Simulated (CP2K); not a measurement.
## Near-edge X-ray absorption of 2-aminothiazole by TDDFT

Wanted: line positions and strengths at the C K edge of 2-aminothiazole.

Main program and level: CP2K 2026.2; linear-response TDDFT with core-valence separation, all-electron GAPW.

Report form: the programs' logs are mostly left out.

### Step 1. Starting point

Bond lengths: N1–C2 1.344 Å, C2–N3 1.310 Å, N3–C4 1.381 Å, C4–C5 1.377 Å, C2–S6 1.718 Å, C5–S6 1.713 Å, N1–H7 1.012 Å, N1–H8 1.014 Å, C4–H9 1.083 Å, C5–H10 1.080 Å. Angles: N1–C2–N3 123.1°, N1–C2–S6 121.4°, N3–C2–S6 115.5°, C2–N1–H7 117.0°, C2–N1–H8 114.5°, H7–N1–H8 113.7°, C2–N3–C4 109.8°, N3–C4–C5 115.5°, N3–C4–H9 119.2°, C5–C4–H9 125.2°, C4–C5–S6 109.4°, C4–C5–H10 128.7°, S6–C5–H10 121.8°, C2–S6–C5 89.7°.

### Step 2. Relaxing the start structure

The start structure is a rough guess, built from the bonding pattern.

File run.inp:

```
&GLOBAL
  PROJECT mol
  RUN_TYPE GEO_OPT
  PRINT_LEVEL LOW
  PREFERRED_DIAG_LIBRARY SCALAPACK
&END GLOBAL
&MOTION
  &GEO_OPT
    OPTIMIZER BFGS
    MAX_ITER 60
    MAX_FORCE 6.0E-4
    MAX_DR 6.0E-3
    RMS_DR 3.0E-3
  &END GEO_OPT
&END MOTION
&FORCE_EVAL
  &DFT
    BASIS_SET_FILE_NAME BASIS_MOLOPT_UZH
    POTENTIAL_FILE_NAME POTENTIAL_UZH
    CHARGE 0
    &MGRID
      CUTOFF 320
      REL_CUTOFF 40
    &END MGRID
    &SCF
      EPS_SCF 1.0E-6
      MAX_SCF 60
    &END SCF
    &XC
      &XC_FUNCTIONAL PBE
      &END XC_FUNCTIONAL
    &END XC
  &END DFT
  &SUBSYS
    &CELL
      ABC 13 13 13
      PERIODIC XYZ
    &END CELL
    &TOPOLOGY
      &CENTER_COORDINATES
      &END CENTER_COORDINATES
    &END TOPOLOGY
    &COORD
      N     2.035300    0.026600   -0.363900
      C     0.705400   -0.015000   -0.177800
      N    -0.020000    1.054000    0.039000
      C    -1.345200    0.697800    0.194400
      C    -1.612100   -0.650500    0.106200
      S    -0.154300   -1.502900   -0.183000
      H     2.558700   -0.807400   -0.129300
      H     2.476300    0.885200   -0.053300
      H    -2.082800    1.470500    0.373100
      H    -2.561200   -1.158300    0.194700
    &END COORD
    &KIND N
      BASIS_SET TZV2P-MOLOPT-PBE-GTH-q5
      POTENTIAL GTH-PBE-q5
    &END KIND
    &KIND C
      BASIS_SET TZV2P-MOLOPT-PBE-GTH-q4
      POTENTIAL GTH-PBE-q4
    &END KIND
    &KIND S
      BASIS_SET TZV2P-MOLOPT-PBE-GTH-q6
      POTENTIAL GTH-PBE-q6
    &END KIND
    &KIND H
      BASIS_SET TZV2P-MOLOPT-PBE-GTH-q1
      POTENTIAL GTH-PBE-q1
    &END KIND
  &END SUBSYS
&END FORCE_EVAL
```

Started as:

```sh
OMP_NUM_THREADS=2 cp2k.psmp -i run.inp -o run.out
```

Run time: 6.8 min. Hardware: 2 threads of Arm Neoverse V1, shared host; peak memory 1.2 GiB.

The optimisation converged. Bond lengths (Å): N1–C2 1.383, C2–N3 1.312, C2–S6 1.754, N3–C4 1.379, C4–C5 1.368, C5–S6 1.733, N–H 1.015 to 1.017, C–H 1.085 to 1.088.

### Step 3. C K edge, PBEh(45%), aug-cc-pVDZ

One atom of each bonding pattern is excited: C2 (bonded to 2 N and S), C4 (bonded to C, N and H) and C5 (bonded to C, S and H).

File run.inp:

```
&GLOBAL
  PROJECT mol
  RUN_TYPE ENERGY
  PRINT_LEVEL LOW
  PREFERRED_DIAG_LIBRARY SCALAPACK
&END GLOBAL
&FORCE_EVAL
  &DFT
    BASIS_SET_FILE_NAME EMSL_BASIS_SETS
    POTENTIAL_FILE_NAME POTENTIAL
    AUTO_BASIS RI_XAS MEDIUM
    CHARGE 0
    &MGRID
      CUTOFF 300
      REL_CUTOFF 50
      NGRIDS 5
    &END MGRID
    &QS
      METHOD GAPW
    &END QS
    &POISSON
      PERIODIC NONE
      PSOLVER WAVELET
    &END POISSON
    &SCF
      SCF_GUESS ATOMIC
      EPS_SCF 1.0E-07
      MAX_SCF 60
    &END SCF
    &XC
      &XC_FUNCTIONAL
        &HYB_GGA_XC_PBEH
          _BETA 0.45
        &END HYB_GGA_XC_PBEH
      &END XC_FUNCTIONAL
      &HF
        FRACTION 0.45
        &MEMORY
          MAX_MEMORY 4800
        &END MEMORY
      &END HF
    &END XC
    &XAS_TDP
      &DONOR_STATES
        DEFINE_EXCITED BY_INDEX
        ATOM_LIST 2 4 5
        STATE_TYPES 1s 1s 1s
        N_SEARCH 10
        LOCALIZE
      &END DONOR_STATES
      TAMM_DANCOFF T
      N_EXCITED 30
      GRID C 150 200
      &KERNEL
        RI_REGION 3
        &XC_FUNCTIONAL
          &HYB_GGA_XC_PBEH
            _BETA 0.45
          &END HYB_GGA_XC_PBEH
        &END XC_FUNCTIONAL
        &EXACT_EXCHANGE
          FRACTION 0.45
        &END EXACT_EXCHANGE
      &END KERNEL
    &END XAS_TDP
    &LOCALIZE
    &END LOCALIZE
  &END DFT
  &SUBSYS
    &CELL
      ABC 14 14 14
      PERIODIC NONE
    &END CELL
    &TOPOLOGY
      &CENTER_COORDINATES
      &END CENTER_COORDINATES
    &END TOPOLOGY
    &COORD
      N     2.072904    0.036650   -0.370554
      C     0.711580   -0.022554   -0.133866
      N    -0.027152    1.040542    0.081395
      C    -1.354059    0.682647    0.196702
      C    -1.639215   -0.650679    0.081585
      S    -0.176378   -1.533559   -0.206729
      H     2.619430   -0.776053   -0.104475
      H     2.484319    0.919641   -0.077718
      H    -2.095010    1.458743    0.379032
      H    -2.596418   -1.155380    0.154630
    &END COORD
    &KIND N
      BASIS_SET aug-cc-pVDZ
      POTENTIAL ALL
    &END KIND
    &KIND C
      BASIS_SET aug-cc-pVDZ
      POTENTIAL ALL
    &END KIND
    &KIND S
      BASIS_SET aug-cc-pVDZ
      POTENTIAL ALL
    &END KIND
    &KIND H
      BASIS_SET aug-cc-pVDZ
      POTENTIAL ALL
    &END KIND
  &END SUBSYS
&END FORCE_EVAL
```

Run time: 92 s. Hardware: 2 threads; peak memory 2.1 GiB; 2.6 min of CPU time.

178 basis functions. The leading line of an atom is its first one with 35 % of the strongest within 2.5 eV of its lowest line over the strength cut. The first lines with a strength over 0.0015, states within 0.01 eV together:

| atom | energy (eV) | states | strength, one atom |
| --- | --- | --- | --- |
| C2 (bonded to 2 N and S) | 283.39 | 1 | 0.0653 |
|  | 285.68 | 1 | 0.0377 |
|  | 286.91 | 1 | 0.0016 |
|  | 287.87 | 1 | 0.0016 |
|  | 288.43 | 1 | 0.0039 |
|  | 288.76 | 1 | 0.0015 |
|  | 289.31 | 1 | 0.0078 |
| C4 (bonded to C, N and H) | 282.22 | 1 | 0.0530 |
|  | 284.94 | 1 | 0.0073 |
|  | 285.04 | 1 | 0.0091 |
|  | 285.18 | 1 | 0.0066 |
|  | 286.19 | 1 | 0.0016 |
|  | 286.65 | 1 | 0.0025 |
|  | 286.68 | 1 | 0.0018 |
| C5 (bonded to C, S and H) | 282.11 | 1 | 0.0459 |
|  | 283.67 | 1 | 0.0331 |
|  | 284.78 | 1 | 0.0119 |
|  | 285.86 | 1 | 0.0053 |
|  | 286.38 | 1 | 0.0027 |
|  | 286.50 | 1 | 0.0030 |
|  | 287.22 | 1 | 0.0050 |

On this uncorrected scale the thresholds (GW2X ionisation energy less its shift, from the run below) lie at C2 288.9, C4 286.8 and C5 286.6 eV; lines above them are discretised continuum.

Broadened with Gaussians of full width 0.5 eV, alike atoms added (oscillator strength per eV; rows of zeros left out):

| E (eV) | sum | C2 | C4 | C5 |
| --- | --- | --- | --- | --- |
| 281.50 | 0.002 | 0.000 | 0.000 | 0.001 |
| 281.75 | 0.030 | 0.000 | 0.009 | 0.021 |
| 282.00 | 0.135 | 0.000 | 0.059 | 0.076 |
| 282.25 | 0.167 | 0.000 | 0.098 | 0.068 |
| 282.50 | 0.057 | 0.000 | 0.041 | 0.016 |
| 282.75 | 0.007 | 0.001 | 0.004 | 0.001 |
| 283.00 | 0.024 | 0.024 | 0.000 | 0.000 |
| 283.25 | 0.108 | 0.100 | 0.000 | 0.009 |
| 283.50 | 0.150 | 0.106 | 0.000 | 0.044 |
| 283.75 | 0.087 | 0.028 | 0.000 | 0.058 |
| 284.00 | 0.021 | 0.002 | 0.000 | 0.019 |
| 284.25 | 0.003 | 0.000 | 0.000 | 0.003 |
| 284.50 | 0.012 | 0.000 | 0.002 | 0.009 |
| 284.75 | 0.039 | 0.000 | 0.017 | 0.022 |
| 285.00 | 0.052 | 0.000 | 0.038 | 0.013 |
| 285.25 | 0.040 | 0.009 | 0.027 | 0.004 |
| 285.50 | 0.062 | 0.049 | 0.007 | 0.005 |
| 285.75 | 0.080 | 0.067 | 0.003 | 0.011 |
| 286.00 | 0.037 | 0.023 | 0.003 | 0.011 |
| 286.25 | 0.018 | 0.002 | 0.005 | 0.012 |
| 286.50 | 0.023 | 0.001 | 0.010 | 0.012 |
| 286.75 | 0.022 | 0.002 | 0.013 | 0.006 |
| 287.00 | 0.015 | 0.003 | 0.005 | 0.007 |
| 287.25 | 0.017 | 0.001 | 0.001 | 0.014 |
| 287.50 | 0.023 | 0.002 | 0.005 | 0.016 |
| 287.75 | 0.034 | 0.004 | 0.016 | 0.014 |
| 288.00 | 0.031 | 0.005 | 0.020 | 0.007 |
| 288.25 | 0.022 | 0.007 | 0.010 | 0.005 |
| 288.50 | 0.019 | 0.010 | 0.003 | 0.007 |
| 288.75 | 0.019 | 0.007 | 0.004 | 0.008 |
| 289.00 | 0.029 | 0.008 | 0.014 | 0.007 |
| 289.25 | 0.039 | 0.015 | 0.018 | 0.006 |
| 289.50 | 0.030 | 0.013 | 0.011 | 0.006 |
| 289.75 | 0.027 | 0.013 | 0.009 | 0.004 |
| 290.00 | 0.028 | 0.015 | 0.010 | 0.002 |
| 290.25 | 0.019 | 0.011 | 0.006 | 0.003 |
| 290.50 | 0.016 | 0.007 | 0.004 | 0.005 |
| 290.75 | 0.023 | 0.009 | 0.008 | 0.006 |
| 291.00 | 0.034 | 0.012 | 0.017 | 0.005 |

### Step 4. GW2X correction, C K edge

Changed: GW2X switched on. The orbitals of the earlier run with this functional and basis are copied in, so most of the SCF is skipped.

Edit run.inp of step 3 so:

```diff
@@ -25,3 +25,3 @@
     &SCF
-      SCF_GUESS ATOMIC
+      SCF_GUESS RESTART
       EPS_SCF 1.0E-07
@@ -64,2 +64,4 @@
       &END KERNEL
+      &GW2X
+      &END GW2X
     &END XAS_TDP
```

Wall time 37 s (2 threads); peak memory 2.2 GiB.

The closing ENERGY line (-622.366 Ha) differs from the SCF total energy (-624.094 Ha); it is printed after the GW2X step and isn't used here.

Against PBEh(45%) in aug-cc-pVDZ, the leading lines move by +5.07 eV (C2, to 288.46), +5.59 eV (C4, to 287.81) and +5.21 eV (C5, to 287.32).

| atom | GW2X shift (eV) | core ionisation energy (eV) | leading line (eV) | term value (eV) |
| --- | --- | --- | --- | --- |
| C2 | 5.08 | 293.93 | 288.46 | 5.47 |
| C4 | 5.60 | 292.42 | 287.81 | 4.61 |
| C5 | 5.22 | 291.86 | 287.32 | 4.54 |

### Step 5. Another basis, C K edge

Changed: basis from aug-cc-pVDZ to 6-31G*.

Edit run.inp of step 3 so:

```diff
@@ -90,3 +90,3 @@
     &KIND N
-      BASIS_SET aug-cc-pVDZ
+      BASIS_SET 6-31G*
       POTENTIAL ALL
@@ -94,3 +94,3 @@
     &KIND C
-      BASIS_SET aug-cc-pVDZ
+      BASIS_SET 6-31G*
       POTENTIAL ALL
@@ -98,3 +98,3 @@
     &KIND S
-      BASIS_SET aug-cc-pVDZ
+      BASIS_SET 6-31G*
       POTENTIAL ALL
@@ -102,3 +102,3 @@
     &KIND H
-      BASIS_SET aug-cc-pVDZ
+      BASIS_SET 6-31G*
       POTENTIAL ALL
```

It took 51 s on 2 threads; peak memory 1.5 GiB; 79 s of CPU time.

Against PBEh(45%) in aug-cc-pVDZ, the leading lines move by +0.05 eV (C2, to 283.44), +0.03 eV (C4, to 282.25) and -0.02 eV (C5, to 282.09). The next line of C2 over the strength cut lies 2.20 eV higher, against 2.29.

| atom | energy (eV) | states | strength, one atom |
| --- | --- | --- | --- |
| C2 (bonded to 2 N and S) | 283.44 | 1 | 0.0649 |
|  | 285.64 | 1 | 0.0391 |
|  | 288.13 | 1 | 0.0069 |
|  | 289.47 | 1 | 0.0070 |
| C4 (bonded to C, N and H) | 282.25 | 1 | 0.0520 |
|  | 285.06 | 1 | 0.0088 |
|  | 285.20 | 1 | 0.0070 |
|  | 286.76 | 1 | 0.0287 |
| C5 (bonded to C, S and H) | 282.09 | 1 | 0.0452 |
|  | 283.58 | 1 | 0.0347 |
|  | 285.95 | 1 | 0.0033 |
|  | 286.07 | 1 | 0.0140 |

### Step 6. A changed run, C K edge

In this try the input is made faulty on purpose, to show what that does.

Edit run.inp of step 3 so:

```diff
@@ -25,3 +25,3 @@
     &SCF
-      SCF_GUESS ATOMIC
+      SCF_GUESS RESTART
       EPS_SCF 1.0E-07
@@ -52,3 +52,3 @@
       N_EXCITED 30
-      GRID C 150 200
+      GRID C 10 15
       &KERNEL
```

Elapsed: 24 s, on 2 threads; peak memory 1.9 GiB; 40 s of CPU time.

The input has a fault: the atomic grid of the kernel is far too coarse. Against PBEh(45%) in aug-cc-pVDZ, the leading lines move by +0.01 eV (C2, to 283.40), +0.01 eV (C4, to 282.23) and +0.01 eV (C5, to 282.12).

| atom | energy (eV) | states | strength, one atom |
| --- | --- | --- | --- |
| C2 (bonded to 2 N and S) | 283.40 | 1 | 0.0651 |
|  | 285.69 | 1 | 0.0374 |
|  | 286.91 | 1 | 0.0015 |
|  | 287.87 | 1 | 0.0016 |
| C4 (bonded to C, N and H) | 282.23 | 1 | 0.0528 |
|  | 284.95 | 1 | 0.0072 |
|  | 285.04 | 1 | 0.0091 |
|  | 285.18 | 1 | 0.0065 |
| C5 (bonded to C, S and H) | 282.12 | 1 | 0.0457 |
|  | 283.68 | 1 | 0.0328 |
|  | 284.79 | 1 | 0.0118 |
|  | 285.86 | 1 | 0.0053 |

### Step 7. The C K edge level by level

| level | exact exchange (%) | C2 (eV) | C4 (eV) | C5 (eV) |
| --- | --- | --- | --- | --- |
| PBEh(45%) | 45 | 283.39 | 282.22 | 282.11 |
| PBEh(45%) + GW2X | 45 | 288.46 | 287.81 | 287.32 |

Leading lines.

### Step 8. Summary of results

```yaml
c_1s_ionisation_energy_pbeh_45_gw2x: C2 293.93, C4 292.42 and C5 291.86 eV
c_k_edge_leading_lines_pbeh_45_gw2x: C2 288.46 eV, C4 287.81 eV and C5 287.32 eV
```

At PBEh(45%) + GW2X the leading lines run from C5 (bonded to C, S and H) to C2 (bonded to 2 N and S) over 1.14 eV. Not shown: BHandHLYP at the C K edge, which gave a spurious low root or one that runs against the share of exact exchange. Lines are vertical, at one geometry, with no vibrational structure. GW2X ionisation energies and lines can be off by 1 to 2 eV either way, and a good line position may hide errors that cancel. These values hold no scalar relativity, about 0.1 eV for C 1s. Rydberg lines, and the discretised continuum above threshold, depend on the basis and the box.

[Logs are printed without paths, hosts, clocks, repeated set-up lines and the standing remarks that a program may print on its own settings, such as how far it seeks lower states.]

[Hosts, paths, dates, database ids (printed as entryN), source tags and the programs' standing remarks are cut or masked in the printed files.]
